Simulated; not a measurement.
**Photoemission of amorphous Al2O3**

Aim: make a small model of amorphous Al2O3 and see how disorder spreads its core levels and valence spectrum.

Main program and level: unnamed code; DFT, r2SCAN, plane-wave PAW, default files, scalar-relativistic.

Most raw output is cut from this account.

## Step 1: Set-up

The cell holds 40 atoms: 16 Al and 24 O. Its edges and angles: a = 7.588 Å, b = 7.588 Å, c = 7.588 Å, α = 90.0°, β = 90.0°, γ = 90.0°. How the cell was made: glass; density 3.1 g/cm³; hottest run set to 3500 K; random start, relaxed, three short dynamics runs, relaxed.

## Step 2: Relaxation

Random starting positions are first pushed apart, with loose settings.

Input file input.yaml:

```yaml
crystal:
  lattice:
    - [7.5882080952, 0.0, 0.0]
    - [0.0, 7.5882080952, 0.0]
    - [0.0, 0.0, 7.5882080952]
  atoms:
    - { symbol: Al, position: [0.6250954666, 0.897213801, 0.7756856902] }
    - { symbol: Al, position: [0.22520719, 0.3001662849, 0.8735534454] }
    - { symbol: Al, position: [0.0052653046, 0.8212284184, 0.7970694288] }
    - { symbol: Al, position: [0.4679349528, 0.3030324268, 0.2784256121] }
    - { symbol: Al, position: [0.2548695877, 0.4450763059, 0.504548259] }
    - { symbol: Al, position: [0.6221792294, 0.9889601477, 0.2153086982] }
    - { symbol: Al, position: [0.1602120339, 0.6125396043, 0.043942008] }
    - { symbol: Al, position: [0.9171677732, 0.6292262545, 0.5141176466] }
[... 28 atom lines left out ...]
    - { symbol: O, position: [0.7551807041, 0.2558381601, 0.4045484334] }
    - { symbol: O, position: [0.4328039319, 0.1398176464, 0.0610371475] }
    - { symbol: O, position: [0.1865705014, 0.1064201501, 0.6971332382] }
    - { symbol: O, position: [0.0340765679, 0.4043189806, 0.5779583629] }
kpoints:
  mp_grid: { grid: [1, 1, 1] }
scf:
  occupations: { method: fermi_dirac, width: 0.1 }
  n_extra_bands: 26
hamiltonian:
  xc: r2scan
  pseudopotentials: { kind: paw }
output:
  forces: true
basis:
  ecutwfc: 320
relax:
  f_tol: 0.2
  max_steps: 25
```

On the command line:

```
dft run input.yaml --threads 8 --pin off --max-ram 40960MiB --backend cuda --events-out ev --progress --plain --runs-dir out
```

Wall time 9.5 s (1 × NVIDIA GB200 with 8 threads of Arm Neoverse V2, shared host); peak memory 1.1 GiB.

The run stopped without converging, so none of its numbers is a property of the system.

The program's message: “Error: geometry relaxation did not converge after 25 steps: max|allowed force component| = 6.63e-1 eV/Å (threshold 2.0e-1). Raise `relax.max_steps` over both its present limit and 25, loosen `relax.f_ …”

## Step 3: Dynamics at 3500 K

A short run with the thermostat set to 3500 K, starting from rest and too brief to equilibrate, lets the random network rearrange; the cutoff and mesh are cut down, since only a plausible structure is wanted. It starts from the last accepted geometry of the run before, which hadn't met its force target.

Input file input.yaml:

```yaml
crystal:
  lattice:
    - [7.5882080952, 0.0, 0.0]
    - [0.0, 7.5882080952, 0.0]
    - [0.0, 0.0, 7.5882080952]
  atoms:
    - { symbol: Al, position: [0.63177616, 0.83534636, 0.73543094] }
    - { symbol: Al, position: [0.16879018, 0.28452159, 0.9111549] }
    - { symbol: Al, position: [0.04049836, 0.83841625, 0.84422421] }
    - { symbol: Al, position: [0.50025737, 0.29615398, 0.2737815] }
    - { symbol: Al, position: [0.22699351, 0.43592808, 0.53079949] }
    - { symbol: Al, position: [0.7029769, 0.97269077, 0.35308389] }
    - { symbol: Al, position: [0.26350582, 0.60456355, 0.14706647] }
    - { symbol: Al, position: [0.96652674, 0.7104394, 0.4749112] }
[... 28 atom lines left out ...]
    - { symbol: O, position: [0.78304455, 0.19264746, 0.4165546] }
    - { symbol: O, position: [0.59494217, 0.10659236, 0.14482681] }
    - { symbol: O, position: [0.24560845, 0.06118665, 0.95211648] }
    - { symbol: O, position: [-0.00867517, 0.47007396, 0.47300403] }
kpoints:
  mp_grid: { grid: [1, 1, 1] }
scf:
  occupations: { method: fermi_dirac, width: 0.1 }
  n_extra_bands: 26
hamiltonian:
  xc: r2scan
  pseudopotentials: { kind: paw }
output:
  forces: true
basis:
  ecutwfc: 320
md:
  timestep: 1.5
  n_steps: 150
  ensemble: nvt_langevin
  temperature: 3500
  seed: 2
```

The job ended after 37 s (1 × NVIDIA GB200 with 8 threads; peak memory 1 GiB).

The trajectory, sampled:

```
time (fs)  T (K)  potential (meV/atom)
      0.0      0                   0.0
     15.0    791                  43.4
     30.0    988                  87.9
     45.0   1576                 107.0
     60.0   1775                 120.9
     75.0   2161                  84.2
     90.0   2118                 133.2
    105.0   2216                 151.4
    120.0   3437                 109.0
    135.0   3369                  98.2
    150.0   3073                 143.3
    165.0   3589                  97.5
    180.0   3331                 130.7
    195.0   2932                 142.0
    210.0   3267                 180.0
    225.0   3919                  75.8
```

Mean square displacement at the end: Al 0.26 Å², O 0.70 Å².

Positions (Å) and forces (eV/Å) at 225.0 fs:

```xyz
40
Lattice="7.588 0.000 0.000 0.000 7.588 0.000 0.000 0.000 7.588" Properties=species:S:1:pos:R:3:forces:R:3 pbc="T T T"
Al    4.779    5.922    5.359   -4.035   -0.636    0.280
Al    1.237    1.912    6.864    1.490    0.923   -1.387
Al    0.049    6.762    6.396    2.134   -3.146   -3.449
Al    3.323    2.631    1.582   -1.040   -0.667    0.516
Al    1.418    3.267    3.971    1.522   -0.553   -0.726
Al    4.959    7.506    2.248   -0.026   -2.667   -0.166
Al    1.245    4.587    0.914    0.125   -0.643   -3.838
Al    7.529    5.436    3.802   -3.439    0.618   -2.209
Al    3.861    2.648    5.029   -0.766    3.103    0.393
Al    5.538    1.627    7.181    0.059    0.731   -0.584
Al    2.097    6.799    3.560    2.313   -0.076   -0.845
Al    4.631    4.781    8.035    2.707    0.155    0.243
Al    6.890    1.722    4.543   -1.752   -0.595    0.558
Al    0.454    0.168    1.049    2.035   -3.822    3.879
Al    6.792    2.271    1.885   -1.543    2.211   -0.914
Al    3.221    7.437    0.095    2.102   -0.802    2.554
O     0.961    1.567    4.158   -0.273    1.454    0.398
O     2.905    6.875    1.692    0.758   -0.009    2.136
O     3.125    2.517    3.419    0.932    1.407   -1.555
O     6.468    5.860    5.326    1.410    1.493   -0.687
O     4.107    4.353    5.808    3.445   -0.025   -1.727
O     5.593    5.696    2.314   -0.538    1.692   -0.296
O     5.400    3.114    0.652    1.753    1.805    1.301
O     4.524    6.322   -0.309    0.465    2.019   -2.152
O     5.025    1.494    5.485    1.342    0.782    1.384
O     7.234    0.868    6.201   -0.044    2.163    0.346
O     0.303    3.249   -0.008   -0.791    0.942    0.995
O     3.102    4.188    0.685   -3.336   -1.717    1.794
O     0.640    7.195    2.820   -3.305   -0.912   -2.270
O     2.520    2.884    6.067   -4.117   -3.011   -0.435
O     3.545    6.892    4.427    3.485    0.279   -0.004
O     1.286    5.785    4.785   -0.169   -0.614    1.452
O    -1.327    0.605    0.788    6.116   -0.763    2.299
O     7.784    5.902    0.336    0.916    2.380   -0.226
O     1.457    4.465    2.534   -1.127   -0.562    3.907
O     1.571    1.662    1.085   -0.528   -1.088    1.155
O     5.917    1.224    3.145    0.390    0.797   -1.098
O     4.294    1.250    0.895   -5.547   -1.670   -0.609
O     1.880    0.048    6.758   -3.339    0.990   -0.628
O    -0.496    3.625    3.788    0.218   -1.968    0.214
```

The pair distribution g(r) has structure finer than the step of the table below, so its rows give means over 0.2 Å, whole bins alone (the curve runs from 0.0332 to 5.28 Å). Peaks (Å: height): O–O 2.49: 1.80, 2.76: 2.04, 2.89: 2.10, 3.69: 0.921, 3.95: 0.888, 4.55: 1.01, 5.21: 1.50; O–Al 1.83: 4.40, 4.35: 1.65; Al–Al 2.69: 1.84, 3.22: 2.71, 4.75: 0.908, 5.21: 1.47.

From the last frames. Pair distribution g(r) against r; means over each step:

```
r (Å)     O–O    O–Al  Al–Al
  1.2       0       0      0
  1.4       0  0.0149      0
  1.6       0    1.82      0
  1.8       0    4.09      0
  2.0  0.0656    2.42      0
  2.2   0.375   0.831  0.110
  2.4    1.25   0.570  0.193
  2.6    1.72   0.436   1.01
  2.8    1.84   0.302   1.54
  3.0    1.87   0.450   1.51
  3.2    1.37   0.601   2.27
  3.4   0.795   0.865   1.56
  3.6   0.730    1.03   1.27
  3.8   0.677    1.12  0.727
  4.0   0.765    1.25  0.447
  4.2   0.598    1.36  0.616
  4.4   0.847    1.50  0.697
  4.6   0.937    1.21  0.755
  4.8    1.13    1.02  0.737
  5.0    1.18   0.866   1.13
```

Beyond half the shortest lattice vector, 3.8 Å, g(r) counts periodic images.

Numbers from this step:

```yaml
free_energy: -22327.9516 eV
energy_at_zero_smearing: -22327.9513 eV
smearing_term_ts: 6.69e-4 eV
fermi_energy: 6.876 eV
gap_by_band_count: 1.744 eV
symmetry_operations: 1
```

## Step 4: Dynamics at 1925 K

A short run with the thermostat set to 1925 K, starting from rest and too brief to equilibrate, lets it settle further; the cutoff and mesh are cut down, since only a plausible structure is wanted.

Input file input.yaml:

```yaml
crystal:
  lattice:
    - [7.5882080952, 0.0, 0.0]
    - [0.0, 7.5882080952, 0.0]
    - [0.0, 0.0, 7.5882080952]
  atoms:
    - { symbol: Al, position: [0.6298465561, 0.7803570766, 0.7062788063] }
    - { symbol: Al, position: [0.1629988475, 0.2519672067, 0.9045186997] }
    - { symbol: Al, position: [0.006509189, 0.8910645981, 0.8428946016] }
    - { symbol: Al, position: [0.4378742002, 0.3467406365, 0.2084843793] }
    - { symbol: Al, position: [0.1869276666, 0.4305081871, 0.5232687455] }
    - { symbol: Al, position: [0.6535691166, 0.9892098287, 0.2962600307] }
    - { symbol: Al, position: [0.1640348621, 0.6044769889, 0.1204418446] }
    - { symbol: Al, position: [0.9921430154, 0.7163706336, 0.500988693] }
[... 28 atom lines left out ...]
    - { symbol: O, position: [0.7797636483, 0.1613235525, 0.4144460872] }
    - { symbol: O, position: [0.5658133026, 0.1647052933, 0.1179172318] }
    - { symbol: O, position: [0.2477200995, 0.0063828485, 0.8906192986] }
    - { symbol: O, position: [-0.0654192116, 0.4776854755, 0.4992218459] }
kpoints:
  mp_grid: { grid: [1, 1, 1] }
scf:
  occupations: { method: fermi_dirac, width: 0.1 }
  n_extra_bands: 26
hamiltonian:
  xc: r2scan
  pseudopotentials: { kind: paw }
output:
  forces: true
basis:
  ecutwfc: 320
md:
  timestep: 1.5
  n_steps: 120
  ensemble: nvt_langevin
  temperature: 1925
  seed: 2
```

Run time: 26 s. Hardware: 1 × NVIDIA GB200 with 8 threads; peak memory 1.1 GiB.

The trajectory, sampled:

```
time (fs)  T (K)  potential (meV/atom)
      0.0      0                   0.0
     12.0   1581                -160.1
     24.0   1809                -185.2
     36.0   1521                -157.6
     48.0   1779                -160.3
     60.0   1886                -163.5
     72.0   1808                -181.7
     84.0   1696                -147.8
     96.0   2099                -164.9
    108.0   1926                -148.5
    120.0   1977                -137.7
    132.0   1879                -144.2
    144.0   1921                -141.4
    156.0   1915                -131.5
    168.0   2316                -205.1
    180.0   1825                -183.4
```

Mean square displacement at the end: Al 0.30 Å², O 0.32 Å².

Positions (Å) and forces (eV/Å) at 180.0 fs:

```xyz
40
Lattice="7.588 0.000 0.000 0.000 7.588 0.000 0.000 0.000 7.588" Properties=species:S:1:pos:R:3:forces:R:3 pbc="T T T"
Al    4.629    5.999    5.480   -1.808    0.080   -1.150
Al    0.754    1.712    6.696    1.236    0.989   -1.355
Al    0.183    6.534    6.036    1.857    0.386    0.088
Al    3.203    2.096    1.685    1.676    1.098   -2.251
Al    1.184    3.088    3.734    0.734   -1.519    0.407
Al    4.500    6.937    2.646    0.110   -0.795    0.557
Al    1.490    4.439    0.723   -3.029    1.867   -1.088
Al    6.968    5.216    3.498    1.598    2.804   -0.125
Al    3.450    3.056    5.165   -0.954   -3.483   -1.952
Al    5.579    1.646    7.088   -0.052    2.220    0.086
Al    2.053    6.323    3.584   -3.122   -0.110   -2.177
Al    4.475    4.969    8.370   -1.057   -1.334   -0.249
Al    6.098    1.771    3.848   -0.273   -2.182    2.851
Al    0.485    0.379    1.695   -4.062   -0.476    3.109
Al    6.917    3.042    1.668   -0.698    1.383   -3.563
Al    2.858    7.439   -0.138    2.475   -0.485    3.774
O     0.508    1.411    3.410   -1.236    0.769   -1.016
O     3.194    6.329    1.652   -0.353   -0.109    0.599
O     2.975    2.850    3.259   -0.080   -0.111    1.209
O     6.261    6.170    5.022    0.014   -1.020   -0.545
O     3.927    4.484    5.740    0.487    1.207   -1.481
O     5.575    5.525    2.359   -1.207   -0.226   -0.590
O     5.410    3.439    0.493    1.627    0.508    1.858
O     4.236    6.316   -0.502    0.820    1.193    2.123
O     4.882    1.981    5.214    0.828    0.531    0.907
O     6.798    0.740    6.209    3.122   -0.038   -0.015
O     0.240    3.292    0.022    2.556   -0.300    0.753
O     3.008    3.789    0.722    1.472   -1.000    0.790
O     0.322    6.654    2.684    0.710   -0.721    0.810
O     1.621    2.832    5.450    0.646   -0.658    0.552
O     3.472    7.094    4.125    1.841   -2.639    1.388
O     0.913    5.493    4.590    0.581   -0.754    3.009
O    -0.778    1.416    1.047   -0.267   -1.968   -0.470
O     8.467    6.020    0.135   -0.572    0.284   -1.688
O     1.018    4.385    2.445   -1.420   -2.272   -0.831
O     1.869    0.945    1.111    3.698    2.165   -1.716
O     5.039    0.905    2.804    0.590    2.091   -0.956
O     4.061    1.313    0.123   -2.818   -1.479    1.677
O     1.884    0.151    6.170   -4.178    1.655   -1.962
O    -0.774    3.338    3.619   -1.491    2.449   -1.368
```

From the last frames. Table of pair distribution g(r) by r; read off at these points:

```
r (Å)    O–O   O–Al  Al–Al
 0.03      0      0      0
 0.23      0      0      0
 0.37      0      0      0
 0.56      0      0      0
 0.76      0      0      0
 0.96      0      0      0
 1.10      0      0      0
 1.29      0      0      0
 1.49      0      0      0
 1.69      0   3.57      0
 1.83      0   5.16      0
 2.03      0   2.08      0
 2.22  0.322  0.413      0
 2.36  0.736  0.215      0
 2.56   1.67  0.496  0.157
 2.62   2.25  0.273  0.372
 2.76   1.83  0.292   1.48
 2.89   2.42  0.450   2.45
 2.95   1.30  0.156   2.23
 3.02   1.84  0.261   1.51
 3.09   1.57  0.411   3.11
 3.29  0.800  0.584   2.18
 3.49  0.711  0.898  0.842
 3.62   1.04   1.03  0.898
 3.75   1.21   1.50  0.981
 3.82   1.04   1.45  0.667
 4.02  0.690   1.07  0.856
 4.22  0.703   1.52  0.489
 4.35  0.709   1.46  0.703
 4.55  0.714  0.989  0.618
 4.75   1.09  0.991   1.32
 4.95   1.38  0.718  0.836
 5.08   1.36  0.846   1.33
 5.28   1.26  0.679   1.54
```

Beyond half the shortest lattice vector, 3.8 Å, g(r) counts periodic images.

Numbers from this step:

```yaml
free_energy: -22335.2884 eV
fermi_energy: 6.951 eV
gap_by_band_count: 2.846 eV
```

## Step 5: Dynamics at 300 K

A short run with the thermostat set to 300 K, starting from rest and too brief to equilibrate, lets it settle further; the cutoff and mesh are cut down, since only a plausible structure is wanted.

Input file input.yaml:

```yaml
crystal:
  lattice:
    - [7.5882080952, 0.0, 0.0]
    - [0.0, 7.5882080952, 0.0]
    - [0.0, 0.0, 7.5882080952]
  atoms:
    - { symbol: Al, position: [0.6100591363, 0.7905819319, 0.7221693829] }
    - { symbol: Al, position: [0.0993818105, 0.2255701483, 0.8824173137] }
    - { symbol: Al, position: [0.0241569734, 0.8610093356, 0.7954339429] }
    - { symbol: Al, position: [0.4221130235, 0.276221547, 0.2219948168] }
    - { symbol: Al, position: [0.1560621645, 0.4069082967, 0.4920878859] }
    - { symbol: Al, position: [0.5929881251, 0.9142361682, 0.3487143262] }
    - { symbol: Al, position: [0.1963057091, 0.5849414069, 0.095344805] }
    - { symbol: Al, position: [0.9182643953, 0.687347935, 0.460943401] }
[... 28 atom lines left out ...]
    - { symbol: O, position: [0.6640302549, 0.119267221, 0.3694562806] }
    - { symbol: O, position: [0.5352379798, 0.1730401679, 0.0162643525] }
    - { symbol: O, position: [0.2483299817, 0.0198673443, 0.8131471306] }
    - { symbol: O, position: [-0.1020459494, 0.4399216575, 0.4769057373] }
kpoints:
  mp_grid: { grid: [1, 1, 1] }
scf:
  occupations: { method: fermi_dirac, width: 0.1 }
  n_extra_bands: 26
hamiltonian:
  xc: r2scan
  pseudopotentials: { kind: paw }
output:
  forces: true
basis:
  ecutwfc: 320
md:
  timestep: 1.5
  n_steps: 80
  ensemble: nvt_langevin
  temperature: 300
  seed: 2
```

Run time: 18 s. Hardware: 1 × NVIDIA GB200 with 8 threads; peak memory 1 GiB; 34 s of CPU time.

Rows from the run:

```
time (fs)  T (K)  potential (meV/atom)
      0.0      0                   0.0
      9.0    749                 -95.1
     15.0   1054                -136.3
     24.0    781                -117.1
     33.0    952                -149.7
     39.0    837                -147.4
     48.0    692                -134.6
     57.0    636                -135.3
     63.0    530                -131.6
     72.0    505                -135.0
     81.0    446                -136.0
     87.0    502                -144.5
     96.0    518                -157.0
    105.0    473                -157.8
    111.0    567                -168.9
    120.0    597                -170.6
```

Mean square displacement at the end: Al 0.074 Å², O 0.11 Å².

Positions (Å) and forces (eV/Å) at 120.0 fs:

```xyz
40
Lattice="7.588 0.000 0.000 0.000 7.588 0.000 0.000 0.000 7.588" Properties=species:S:1:pos:R:3:forces:R:3 pbc="T T T"
Al    4.409    5.805    5.493    0.213   -0.669   -0.596
Al    0.894    1.710    6.521    2.576    1.287    0.660
Al    0.482    6.413    5.963   -0.787    1.224   -0.310
Al    3.181    2.202    1.374   -0.502    0.585   -0.854
Al    1.285    3.030    3.597    0.218   -0.629    0.246
Al    4.321    7.083    2.859    1.424   -0.032    0.165
Al    1.330    4.476    0.520    0.500   -0.931    0.021
Al    6.804    5.261    3.573   -0.537    1.870   -0.291
Al    3.540    2.676    4.805   -1.500   -0.112   -0.934
Al    5.539    1.617    7.114    0.314    0.172   -0.883
Al    1.846    6.226    3.409    1.387   -0.236    0.850
Al    4.434    4.834    8.523    0.058    2.551   -0.915
Al    6.232    1.787    4.159   -0.423   -1.017    0.822
Al    0.359    0.481    1.771   -1.047    0.243    0.181
Al    6.822    3.051    1.527    1.271   -0.970   -0.290
Al    2.744    7.386    0.086    0.638   -1.003    0.139
O     0.327    1.592    3.156   -0.229    0.389    0.670
O     2.847    6.659    1.967   -0.432   -0.074   -1.790
O     3.041    2.637    3.055   -0.676   -0.119   -0.052
O     6.162    6.176    5.010    0.440   -0.652    0.774
O     4.037    4.171    5.165    0.662    3.837    0.286
O     5.332    5.722    2.273   -0.107   -1.066    0.082
O     5.435    3.524    0.528    1.567   -1.773    0.475
O     4.067    6.113   -0.394   -0.394    0.059    0.710
O     4.825    1.857    5.435    2.452   -1.674    1.040
O     7.021    1.075    6.020   -2.400   -0.451   -2.265
O     0.417    3.187   -0.187   -0.514    0.888    0.676
O     3.004    3.884    0.608   -1.088   -0.629    0.903
O     0.296    6.645    2.748   -0.641   -0.588    0.279
O     1.843    2.586    5.239   -1.060   -0.108   -0.026
O     3.371    6.749    4.310    0.035   -0.839    0.429
O     0.979    5.225    4.655   -0.163    0.488   -0.363
O    -0.885    1.288    0.870   -0.759    0.625    0.626
O     8.372    6.057    0.087    0.185   -0.300   -0.608
O     0.888    4.052    2.191   -0.802    0.562   -0.365
O     1.707    1.149    0.823    0.153    0.425    1.121
O     5.218    0.922    3.012    0.236    0.443    0.198
O     4.005    1.072    0.288    1.130    0.722    0.257
O     1.808    0.171    6.191   -0.771   -1.610   -0.850
O    -1.078    3.518    3.485   -0.628   -0.887   -0.218
```

From the last frames. Pair distribution g(r) against r; read off at these points:

```
r (Å)     O–O    O–Al   Al–Al
 0.03       0       0       0
 0.30       0       0       0
 0.56       0       0       0
 0.76       0       0       0
 1.03       0       0       0
 1.29       0       0       0
 1.56       0   0.210       0
 1.76       0    8.48       0
 2.03       0   0.831       0
 2.29  0.0866   0.195       0
 2.56    1.70   0.235  0.0783
 2.62    3.24  0.0991   0.520
 2.76    2.22   0.225    1.41
 3.02    1.47   0.579    4.09
 3.15    1.49   0.274    2.52
 3.29   0.842   0.489    1.94
 3.49    1.20    1.68   0.842
 3.55    1.13    1.22   0.567
 3.75   0.711    1.16    1.24
 4.02   0.761   0.951   0.380
 4.28   0.545    2.04   0.335
 4.42    1.26    1.36   0.630
 4.55   0.978    1.24    1.24
 4.75   0.635   0.832   0.703
 5.01    1.43   0.855    1.49
 5.08    1.63    1.02    1.27
 5.28    1.43   0.716   0.753
```

Beyond half the shortest lattice vector, 3.8 Å, g(r) counts periodic images.

This step gave:

```yaml
free_energy: -22342.1142 eV
fermi_energy: 7.037 eV
gap_by_band_count: 3.252 eV
```

(Part 1 of 3 ends here.)

[Logs are printed without paths, hosts, clocks, repeated set-up lines and the standing remarks that a program may print on its own settings, such as how far it seeks lower states.]

[Hosts, paths, dates, database ids (printed as entryN), source tags and the programs' standing remarks are cut or masked in the printed files.]

[Maps of the electrostatic potential energy from the program leave out the sawtooth potential of an applied field or a dipole correction, so their vacuum need not be flat; work functions include it.]
